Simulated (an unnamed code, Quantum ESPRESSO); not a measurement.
# 1T-SrClI, 2 layers, AB stacking in an electric field, part 2 of 6

How does 1T-SrClI, 2 layers, AB stacking respond to a gate-like field without added charge?

Quantum ESPRESSO 7.5; plane-wave DFT, PBE, GBRV ultrasoft pseudopotentials; geometry and cross-check by the unnamed code with PAW datasets.

So far: Set-up; Relaxation with the unnamed code.

**3. Ground state: no field**

The zero-field run is the reference. tefield and dipfield are on already, so that all runs share k-points and boundary.

Level of this step: plane-wave DFT, PBE, GBRV ultrasoft pseudopotentials (Quantum ESPRESSO 7.5).

The input, f0.in:

```
&control
  prefix = 'f0'
  outdir = './out'
  pseudo_dir = './pseudo'
  calculation = 'scf'
  tprnfor = .true.
  tefield = .true.
  dipfield = .true.
/
&system
  ibrav = 0
  nat = 6
  ntyp = 3
  ecutwfc = 40
  ecutrho = 200
  occupations = 'smearing'
  smearing = 'fd'
  degauss = 0.004
  edir = 3
  emaxpos = 0.97
  eopreg = 0.04
  eamp = 0.0
/
&electrons
  conv_thr = 1e-09
  mixing_beta = 0.4
  electron_maxstep = 120
  mixing_mode = 'plain'
/
ATOMIC_SPECIES
  I   126.9045  i_pbe_v1.uspp.F.UPF
  Sr  87.6200  sr_pbe_v1.uspp.F.UPF
  Cl  35.4500  cl_pbe_v1.4.uspp.F.UPF
CELL_PARAMETERS angstrom
  4.56112481037920 -0.00000000000000 0.00000000000000
  -2.28056240518960 3.95004995561986 -0.00000000000000
  0.00000000000000 0.00000000000000 27.61495620700000
ATOMIC_POSITIONS crystal
  I   0.666666666667 0.333333333333 0.329785783797
  Sr  0.000000000000 0.000000000000 0.399427469307
  Cl  0.333333333333 0.666666666667 0.445671930491
  I   -0.000000000000 0.000000000000 0.554061580023
  Sr  0.333333333333 0.666666666667 0.623212338202
  Cl  0.666666666667 0.333333333333 0.670388672979
K_POINTS automatic
  6 6 1 0 0 0
```

Command:

```
$ OMP_NUM_THREADS=1 mpirun -n 4 pw.x -nk 2 -in f0.in > f0.out
```

The program printed:

```text
Program PWSCF v.7.5 starts
[citation notice left out]

     Parallel version (MPI & OpenMP), running on       4 processor cores
     Number of MPI processes:                 4
     Threads/MPI process:                     1

     MPI processes distributed on     1 nodes
[...]
Current dimensions of program PWSCF are:
     Max number of different atomic species (ntypx) = 10
     Max number of k-points (npk) =  40000
     Max angular momentum in pseudopotentials (lmaxx) =  4
     Presently no symmetry can be used with electric field

     K-points division:     npool     =       2
     R & G space division:  proc/nbgrp/npool/nimage =       2
     Subspace diagonalization in iterative solution of the eigenvalue problem:
     a serial algorithm will be used

     Parallelization info
     --------------------
     sticks:   dense  smooth     PW     G-vecs:    dense   smooth      PW
     Min         513     411    126                80287    57397    9980
     Max         514     412    127                80310    57408    9997
     Sum        1027     823    253               160597   114805   19977

     Using Slab Decomposition

     bravais-lattice index     =            0
     lattice parameter (alat)  =       8.6193  a.u.
     unit-cell volume          =    3357.4960 (a.u.)^3
     number of atoms/cell      =            6
     number of atomic types    =            3
     number of electrons       =        48.00
     number of Kohn-Sham states=           29
     kinetic-energy cutoff     =      40.0000  Ry
     charge density cutoff     =     200.0000  Ry
     scf convergence threshold =      1.0E-09
     mixing beta               =       0.4000
     number of iterations used =            8  plain     mixing
     Exchange-correlation=  SLA  PW   PBX  PBC
                           (   1   4   3   4   0   0   0)

     celldm(1)=   8.619277  celldm(2)=   0.000000  celldm(3)=   0.000000
     celldm(4)=   0.000000  celldm(5)=   0.000000  celldm(6)=   0.000000

     crystal axes: (cart. coord. in units of alat)
               a(1) = (   1.000000  -0.000000   0.000000 )
               a(2) = (  -0.500000   0.866025  -0.000000 )
               a(3) = (   0.000000   0.000000   6.054418 )

     reciprocal axes: (cart. coord. in units 2 pi/alat)
               b(1) = (  1.000000  0.577350 -0.000000 )
               b(2) = (  0.000000  1.154701 -0.000000 )
               b(3) = (  0.000000  0.000000  0.165169 )

     PseudoPot. # 1 for I  read from file:
     ./pseudo/i_pbe_v1.uspp.F.UPF
     Pseudo is Ultrasoft + core correction, Zval =  7.0
     Generated by new atomic code, or converted to UPF format
     Using radial grid of  893 points,  6 beta functions with:
                l(1) =   0
                l(2) =   0
                l(3) =   1
                l(4) =   1
                l(5) =   2
                l(6) =   2
     Q(r) pseudized with  8 coefficients,  rinner =    1.500   1.500   1.500
                                                       1.500   1.500

     PseudoPot. # 2 for Sr read from file:
     ./pseudo/sr_pbe_v1.uspp.F.UPF
     Pseudo is Ultrasoft + core correction, Zval = 10.0
     Generated by new atomic code, or converted to UPF format
     Using radial grid of  883 points,  6 beta functions with:
                l(1) =   0
                l(2) =   0
                l(3) =   1
                l(4) =   1
                l(5) =   2
                l(6) =   2
     Q(r) pseudized with  6 coefficients,  rinner =    1.400   1.400   1.400
                                                       1.400   1.400

     PseudoPot. # 3 for Cl read from file:
     ./pseudo/cl_pbe_v1.4.uspp.F.UPF
     Pseudo is Ultrasoft + core correction, Zval =  7.0
     Generated by new atomic code, or converted to UPF format
     Using radial grid of  909 points,  6 beta functions with:
                l(1) =   0
                l(2) =   0
                l(3) =   1
                l(4) =   1
                l(5) =   2
                l(6) =   2
     Q(r) pseudized with  8 coefficients,  rinner =    1.300   1.300   1.300
                                                       1.300   1.300

     atomic species   valence    mass     pseudopotential
     I                 7.00   126.90450     I ( 1.00)
     Sr               10.00    87.62000     Sr( 1.00)
     Cl                7.00    35.45000     Cl( 1.00)

     No symmetry found

   Cartesian axes

     site n.     atom                  positions (alat units)
         1        I      tau(   1) = (   0.5000000   0.2886751   1.9966610  )
         2        Sr     tau(   2) = (   0.0000000   0.0000000   2.4183009  )
         3        Cl     tau(   3) = (  -0.0000000   0.5773503   2.6982842  )
         4        I      tau(   4) = (   0.0000000   0.0000000   3.3545204  )
         5        Sr     tau(   5) = (  -0.0000000   0.5773503   3.7731880  )
         6        Cl     tau(   6) = (   0.5000000   0.2886751   4.0588133  )

     number of k points=    20  Fermi-Dirac smearing, width (Ry)=  0.0040
                       cart. coord. in units 2pi/alat
        k(    1) = (   0.0000000   0.0000000   0.0000000), wk =   0.0555556
        k(    2) = (   0.0000000   0.1924501   0.0000000), wk =   0.1111111
        k(    3) = (   0.0000000   0.3849002   0.0000000), wk =   0.1111111
        k(    4) = (   0.0000000  -0.5773503   0.0000000), wk =   0.0555556
        k(    5) = (   0.1666667   0.0962250   0.0000000), wk =   0.1111111
        k(    6) = (   0.1666667   0.2886751   0.0000000), wk =   0.1111111
        k(    7) = (   0.1666667   0.4811252   0.0000000), wk =   0.1111111
        k(    8) = (   0.1666667  -0.4811252   0.0000000), wk =   0.1111111
        k(    9) = (   0.1666667  -0.2886751   0.0000000), wk =   0.1111111
        k(   10) = (   0.1666667  -0.0962250   0.0000000), wk =   0.1111111
[...]
k(   20) = (  -0.5000000  -0.8660254   0.0000000), wk =   0.0555556

     Dense  grid:   160597 G-vectors     FFT dimensions: (  40,  40, 240)

     Smooth grid:   114805 G-vectors     FFT dimensions: (  36,  36, 216)

     Check: negative core charge=   -0.000002

     Initial potential from superposition of free atoms

     starting charge      47.9325, renormalised to      48.0000

     negative rho (up, down):  1.560E-01 0.000E+00

     Adding external electric field

     Computed dipole along edir(3) :
        Dipole                0.0226 Ry au,          0.0575 Debye
[...]
total energy              =    -339.08764131 Ry
     estimated scf accuracy    <       0.00471988 Ry

     iteration #  4     ecut=    40.00 Ry     beta= 0.40
[...]
negative rho (up, down):  1.598E-01 0.000E+00

[...]
Dipole                0.2929 Ry au,          0.7445 Debye
[...]
total energy              =    -339.08843317 Ry
     estimated scf accuracy    <       0.00155119 Ry

     iteration #  5     ecut=    40.00 Ry     beta= 0.40
[...]
c_bands:  1 eigenvalues not converged
     c_bands:  1 eigenvalues not converged
     c_bands:  1 eigenvalues not converged
[...]
negative rho (up, down):  1.600E-01 0.000E+00

[...]
Dipole                0.3048 Ry au,          0.7746 Debye
[...]
total energy              =    -339.08866519 Ry
     estimated scf accuracy    <       0.00012121 Ry

     iteration #  6     ecut=    40.00 Ry     beta= 0.40
[...]
negative rho (up, down):  1.599E-01 0.000E+00

[...]
Dipole                0.3098 Ry au,          0.7875 Debye
[...]
total energy              =    -339.08868771 Ry
     estimated scf accuracy    <       0.00000979 Ry

     iteration #  7     ecut=    40.00 Ry     beta= 0.40
[...]
negative rho (up, down):  1.598E-01 0.000E+00

[...]
Dipole                0.3087 Ry au,          0.7846 Debye
[...]
total energy              =    -339.08869429 Ry
     estimated scf accuracy    <       0.00000258 Ry

     iteration #  8     ecut=    40.00 Ry     beta= 0.40
[...]
negative rho (up, down):  1.598E-01 0.000E+00

[...]
Dipole                0.3069 Ry au,          0.7801 Debye
[...]
total energy              =    -339.08869506 Ry
     estimated scf accuracy    <       0.00000056 Ry

     iteration #  9     ecut=    40.00 Ry     beta= 0.40
[...]
negative rho (up, down):  1.598E-01 0.000E+00

[...]
Dipole                0.3079 Ry au,          0.7826 Debye
[...]
total energy              =    -339.08869527 Ry
     estimated scf accuracy    <       0.00000014 Ry

     iteration # 10     ecut=    40.00 Ry     beta= 0.40
[...]
negative rho (up, down):  1.598E-01 0.000E+00

[...]
Dipole                0.3078 Ry au,          0.7822 Debye
[...]
total energy              =    -339.08869531 Ry
     estimated scf accuracy    <       0.00000001 Ry

     iteration # 11     ecut=    40.00 Ry     beta= 0.40
[...]
negative rho (up, down):  1.598E-01 0.000E+00

[...]
Dipole                0.3077 Ry au,          0.7821 Debye
[...]
total energy              =    -339.08869532 Ry
     estimated scf accuracy    <          1.8E-09 Ry

     iteration # 12     ecut=    40.00 Ry     beta= 0.40
[...]
negative rho (up, down):  1.598E-01 0.000E+00

[...]
Dipole                0.3078 Ry au,          0.7824 Debye
[...]
End of self-consistent calculation

          k = 0.0000 0.0000 0.0000 ( 14355 PWs)   bands (ev):

   -36.5929 -35.6617 -18.7494 -18.5794 -18.5794 -17.8257 -17.6505 -17.6505
   -16.5601 -15.7158 -13.4631 -12.4844  -5.2283  -5.0682  -5.0682  -4.4720
    -4.2413  -4.2413  -3.4436  -2.8782  -2.8782  -2.5192  -1.9054  -1.9054
     1.5739   2.4478   2.4776   2.4776   2.7484

          k = 0.0000 0.1925 0.0000 ( 14379 PWs)   bands (ev):

   -36.5916 -35.6604 -18.7413 -18.6349 -18.5864 -17.8202 -17.7063 -17.6576
   -16.5143 -15.6657 -13.4305 -12.4507  -5.2414  -5.0811  -5.0489  -4.4278
    -4.3722  -4.2257  -3.3455  -3.2543  -2.9733  -2.5315  -2.2653  -2.0064
     1.9173   2.2171   2.7474   2.7842   2.9907

          k = 0.0000 0.3849 0.0000 ( 14335 PWs)   bands (ev):

   -36.5890 -35.6577 -18.8016 -18.6558 -18.6005 -17.8860 -17.7264 -17.6718
   -16.4424 -15.5863 -13.3550 -12.3727  -5.4103  -5.0156  -4.9559  -4.6318
    -4.3507  -4.2021  -3.6958  -3.3391  -3.1347  -2.9046  -2.4367  -2.1823
     1.7458   2.6509   2.7921   3.2133   3.6434

          k = 0.0000-0.5774 0.0000 ( 14368 PWs)   bands (ev):

   -36.5876 -35.6563 -18.8529 -18.6396 -18.6075 -17.9386 -17.7106 -17.6789
   -16.4150 -15.5556 -13.3119 -12.3283  -5.5213  -5.0019  -4.9013  -4.7437
    -4.3343  -4.1945  -3.8097  -3.3774  -3.2029  -3.0842  -2.4667  -2.2593
     1.6020   2.5590   3.2378   3.6035   3.6380

          k = 0.1667 0.0962 0.0000 ( 14379 PWs)   bands (ev):

   -36.5916 -35.6604 -18.7413 -18.6349 -18.5864 -17.8202 -17.7063 -17.6576
   -16.5143 -15.6657 -13.4305 -12.4507  -5.2414  -5.0811  -5.0489  -4.4278
    -4.3722  -4.2257  -3.3455  -3.2543  -2.9733  -2.5315  -2.2653  -2.0064
     1.9173   2.2171   2.7474   2.7842   2.9907

          k = 0.1667 0.2887 0.0000 ( 14333 PWs)   bands (ev):

   -36.5896 -35.6584 -18.7679 -18.6635 -18.6054 -17.8519 -17.7335 -17.6768
   -16.4565 -15.6021 -13.3757 -12.3940  -5.3250  -5.0735  -4.9701  -4.5266
    -4.3860  -4.2263  -3.5715  -3.3163  -3.1798  -2.7631  -2.4062  -2.2297
     2.1000   2.4892   2.7409   3.0122   3.2647

[...]
the Fermi energy is     0.3635 ev

!    total energy              =    -339.08869532 Ry
     estimated scf accuracy    <          2.8E-10 Ry
     smearing contrib. (-TS)   =      -0.00000000 Ry
     internal energy E=F+TS    =    -339.08869532 Ry

     The total energy is F=E-TS. E is the sum of the following terms:
     one-electron contribution =   -1370.82556457 Ry
     hartree contribution      =     691.69606837 Ry
     xc contribution           =    -152.43192819 Ry
     ewald contribution        =     492.47237446 Ry
     electric field correction =       0.00035461 Ry

     convergence has been achieved in  12 iterations

     negative rho (up, down):  1.598E-01 0.000E+00

     Forces acting on atoms (cartesian axes, Ry/au):

     atom    1 type  1   force =    -0.00000000    0.00000014   -0.00294290
     atom    2 type  2   force =    -0.00000013   -0.00000007   -0.00160553
     atom    3 type  3   force =     0.00000002   -0.00000002   -0.00043220
     atom    4 type  1   force =     0.00000003    0.00000002    0.00097206
     atom    5 type  2   force =    -0.00000000   -0.00000012    0.00189447
     atom    6 type  3   force =     0.00000007    0.00000006    0.00211410

     Total force =     0.004520     Total SCF correction =     0.000057

[...]
=------------------------------------------------------------------------------=
   JOB DONE.
=------------------------------------------------------------------------------=
[key lines of the parts left out:]
Dipole field          0.0012 Ry au,
```

Hardware: 4 MPI ranks of Arm Neoverse V2, shared host.

This step gave:

| Property | Result |
| --- | --- |
| free energy | -4613.5367 eV |
| Fermi energy | 0.3635 eV |
| dipole along the normal | 0.1629 e·Å |
| valence top, on the run's zero | -1.905 eV |
| conduction bottom, on the run's zero | 1.574 eV |
| gap by band count | 3.479 eV |

The run needed 12 iterations to bring the estimated error under 1e-09 Ry; the largest force on any atom, held or free, is 0.08 eV/Å.

**4. Electrostatic potential**

The vacuum level is read from the electrostatic potential (plot_num = 11), averaged over planes.

The input, f0.pot.in:

```
&inputpp
  prefix = 'f0'
  outdir = './out'
  filplot = 'f0.pot.dat'
  plot_num = 11
/
```

Command:

```
$ OMP_NUM_THREADS=1 mpirun -n 4 pp.x -in f0.pot.in > f0.pot.out
```

Read from the output:

| Quantity | Value |
| --- | --- |
| slope of the potential above | 6.05e-6 eV/Å |
| upper vacuum line continued to the top atoms, over the valence top | 5.326 eV |
| slope of the potential below | -1.42e-5 eV/Å |
| lower vacuum line continued to the bottom atoms, over the valence top | 6.962 eV |
| vacuum level at the upper face over the valence top of the mesh | 5.326 eV |
| vacuum level at the lower face over the valence top of the mesh | 6.962 eV |

The vacuum is flat to 0.1 meV/Å, so its level is well defined. Inside the slab the curve depends on the local part of the pseudopotentials; only the vacuum level has a meaning of its own.

(Part 2 of 6 ends here.)

[Logs are printed without paths, hosts, clocks, repeated set-up lines and the standing remarks that a program may print on its own settings, such as how far it seeks lower states.]

[Hosts, paths, dates, database ids (printed as entryN), source tags and the programs' standing remarks are cut or masked in the printed files.]

[Maps of the electrostatic potential energy from the unnamed code leave out the sawtooth potential of an applied field or a dipole correction, so their vacuum need not be flat; planar profiles and work functions include it.]
